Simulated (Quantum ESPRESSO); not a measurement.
# Si/GaP(110) interfaces, stepped through the in-plane cubic lattice constant, part 2 of 10

What law, if any, do the results for Si/GaP(110) interfaces follow against the in-plane cubic lattice constant?

Quantum ESPRESSO 7.5; plane-wave DFT, LDA, GBRV ultrasoft pseudopotentials.

So far. Step 2 (Variable-cell relaxation, 5.332 Å):  The last row is no step: it is a fresh SCF in the final cell with a new plane-wave basis, -0 meV from the row before.

## Step 3: Self-consistent run, 5.332 Å

A bulk run at that cell gives the reference energy and levels.

m0.first.bulk.in reads:

```
&control
  prefix = 'm0.first.bulk'
  outdir = './out'
  pseudo_dir = './pseudo'
  calculation = 'scf'
  tprnfor = .true.
/
&system
  ibrav = 0
  nat = 4
  ntyp = 1
  ecutwfc = 40
  ecutrho = 200
  occupations = 'smearing'
  smearing = 'fd'
  degauss = 0.002
  nbnd = 12
/
&electrons
  conv_thr = 1e-09
  mixing_beta = 0.4
  electron_maxstep = 120
/
ATOMIC_SPECIES
  Si  28.0850  si_lda_v1.uspp.F.UPF
CELL_PARAMETERS angstrom
  5.33200000000000 0.00000000000000 0.00000000000000
  0.00000000000000 3.77029335700000 0.00000000000000
  0.00000000000000 0.00000000000000 3.86153465600000
ATOMIC_POSITIONS crystal
  Si  -0.001741014700 0.000000000000 0.000000000000
  Si  0.251741016400 0.500000000000 0.000000000000
  Si  0.498258981300 0.500000000000 0.500000000000
  Si  0.751741017000 0.000000000000 0.500000000000
K_POINTS automatic
  6 8 8 0 0 0
```

Command:

```console
> OMP_NUM_THREADS=1 mpirun -n 4 pw.x -nk 4 -in m0.first.bulk.in > m0.first.bulk.out
```

The log of the run:

```text
[banner, memory and clock lines left out]
Program PWSCF v.7.5 starts
[citation notice left out]

[...]
Message from routine setup:
[...]
bravais-lattice index     =            0
     lattice parameter (alat)  =      10.0760  a.u.
     unit-cell volume          =     523.8679 (a.u.)^3
     number of atoms/cell      =            4
     number of atomic types    =            1
     number of electrons       =        16.00
     number of Kohn-Sham states=           12
     kinetic-energy cutoff     =      40.0000  Ry
     charge density cutoff     =     200.0000  Ry
     scf convergence threshold =      1.0E-09
     mixing beta               =       0.4000
     number of iterations used =            8  plain     mixing
     Exchange-correlation= SLA  PZ   NOGX NOGC
                           (   1   1   0   0   0   0   0)

[...]
PseudoPot. # 1 for Si read from file:
     ./pseudo/si_lda_v1.uspp.F.UPF
     Pseudo is Ultrasoft + core correction, Zval =  4.0
     Generated by new atomic code, or converted to UPF format
     Using radial grid of  899 points,  6 beta functions with:
                l(1) =   0
                l(2) =   0
                l(3) =   1
                l(4) =   1
                l(5) =   2
                l(6) =   2
     Q(r) pseudized with  8 coefficients,  rinner =    0.900   0.900   0.900
                                                       0.900   0.900

     atomic species   valence    mass     pseudopotential
     Si                4.00    28.08500     Si( 1.00)

      4 Sym. Ops. (no inversion) found

[...]
number of k points=   100  Fermi-Dirac smearing, width (Ry)=  0.0020

     Number of k-points >= 100: set verbosity='high' to print them.

     Dense  grid:    24929 G-vectors     FFT dimensions: (  45,  36,  36)

     Smooth grid:    17961 G-vectors     FFT dimensions: (  45,  30,  30)

     Initial potential from superposition of free atoms

     starting charge      15.9976, renormalised to      16.0000
     Starting wfcs are   16 randomized atomic wfcs

     per-process dynamical memory:    30.3 Mb

     Self-consistent Calculation

     iteration #  1     ecut=    40.00 Ry     beta= 0.40
     Davidson diagonalization with overlap
     ethr =  1.00E-02,  avg # of iterations =  3.3

     Threshold (ethr) on eigenvalues was too large:
     Diagonalizing with lowered threshold

     Davidson diagonalization with overlap
     ethr =  7.16E-04,  avg # of iterations =  1.6

     total energy              =     -38.52518803 Ry
     estimated scf accuracy    <       0.12184159 Ry

     iteration #  2     ecut=    40.00 Ry     beta= 0.40
[...]
total energy              =     -38.51693208 Ry
     estimated scf accuracy    <       0.03213833 Ry

     iteration #  3     ecut=    40.00 Ry     beta= 0.40
[...]
total energy              =     -38.51947589 Ry
     estimated scf accuracy    <       0.00062997 Ry

     iteration #  4     ecut=    40.00 Ry     beta= 0.40
[...]
total energy              =     -38.51974959 Ry
     estimated scf accuracy    <       0.00008162 Ry

     iteration #  5     ecut=    40.00 Ry     beta= 0.40
[...]
total energy              =     -38.51977085 Ry
     estimated scf accuracy    <       0.00000081 Ry

     iteration #  6     ecut=    40.00 Ry     beta= 0.40
[...]
total energy              =     -38.51977271 Ry
     estimated scf accuracy    <       0.00000060 Ry

     iteration #  7     ecut=    40.00 Ry     beta= 0.40
[...]
total energy              =     -38.51977278 Ry
     estimated scf accuracy    <       0.00000001 Ry

     iteration #  8     ecut=    40.00 Ry     beta= 0.40
[...]
End of self-consistent calculation

     Number of k-points >= 100: set verbosity='high' to print the bands.

     the Fermi energy is     6.5235 ev

!    total energy              =     -38.51977279 Ry
     estimated scf accuracy    <          4.2E-10 Ry
     smearing contrib. (-TS)   =      -0.00000434 Ry
     internal energy E=F+TS    =     -38.51976845 Ry

     The total energy is F=E-TS. E is the sum of the following terms:
     one-electron contribution =      10.56792448 Ry
     hartree contribution      =       2.17489981 Ry
     xc contribution           =     -17.31709030 Ry
     ewald contribution        =     -33.94550244 Ry

     convergence has been achieved in   8 iterations

     Forces acting on atoms (cartesian axes, Ry/au):

     atom    1 type  1   force =     0.00009287    0.00000000    0.00000000
     atom    2 type  1   force =    -0.00009083    0.00000000    0.00000000
     atom    3 type  1   force =     0.00009731    0.00000000    0.00000000
     atom    4 type  1   force =    -0.00009936    0.00000000    0.00000000

     Total force =     0.000190     Total SCF correction =     0.000005

[...]
```

Elapsed: 12 s, on 4 MPI ranks of Arm Neoverse V1, shared host; peak memory 0.32 GiB; 48 s of CPU time.

Read from the output:

```
free energy                          : -524.0882 eV
Fermi energy                         : 6.524 eV
valence top, on the run's zero       : 6.428 eV
conduction bottom, on the run's zero : 6.640 eV
gap by band count                    : 0.2120 eV
```

## Step 4: Electrostatic potential, 5.332 Å

plot_num = 11 writes the bare and Hartree potential, from which vacuum levels or, in a crystal, the mean potential are read.

m0.first.bulk.pot.in reads:

```
&inputpp
  prefix = 'm0.first.bulk'
  outdir = './out'
  filplot = 'm0.first.bulk.pot.dat'
  plot_num = 11
/
```

Command:

```console
> OMP_NUM_THREADS=1 mpirun -n 4 pp.x -in m0.first.bulk.pot.in > m0.first.bulk.pot.out
```

The log of the run:

```text
[banner, memory and clock lines left out]
Program POST-PROC v.7.5 starts

          URL

     ./out/m0.first.bulk.save/

     IMPORTANT: XC functional enforced from input :
     Exchange-correlation= PZ
                           (   1   1   0   0   0   0   0)
     Any further DFT definition will be discarded
     Please, verify this is what you really want

     Calling punch_plot, plot_num =  11
     Writing data to file  m0.first.bulk.pot.dat
     Message from routine chdens:
     namelist plot not found or invalid, exiting
```

Run time: 0.71 s. Hardware: 4 MPI ranks; peak memory 0.09 GiB.

Electrostatic potential energy of an electron; zero at the highest filled level of the SCF mesh. Potential energy, planar mean against z:

```csv
z (Å),"potential energy, planar mean (eV)"
0.00,-9.85
0.11,-9.56
0.21,-8.73
0.43,-5.87
0.54,-4.22
0.64,-2.71
0.75,-1.56
0.86,-0.872
1.07,-0.872
1.18,-1.56
1.29,-2.71
1.39,-4.22
1.50,-5.87
1.72,-8.73
1.82,-9.56
1.93,-9.85
2.04,-9.56
2.25,-7.45
2.36,-5.87
2.47,-4.22
2.57,-2.71
2.68,-1.56
2.90,-0.658
3.00,-0.872
3.11,-1.56
3.22,-2.71
3.33,-4.22
3.54,-7.45
3.65,-8.73
3.75,-9.56
```

(Continued in part 3 of 10.)

[Logs are printed without paths, hosts, clocks, repeated set-up lines and the standing remarks that a program may print on its own settings, such as how far it seeks lower states.]

[Hosts, paths, dates, database ids (printed as entryN), source tags and the programs' standing remarks are cut or masked in the printed files.]

[Maps of the electrostatic potential energy from the unnamed code leave out the sawtooth potential of an applied field or a dipole correction, so their vacuum need not be flat; planar profiles and work functions include it.]
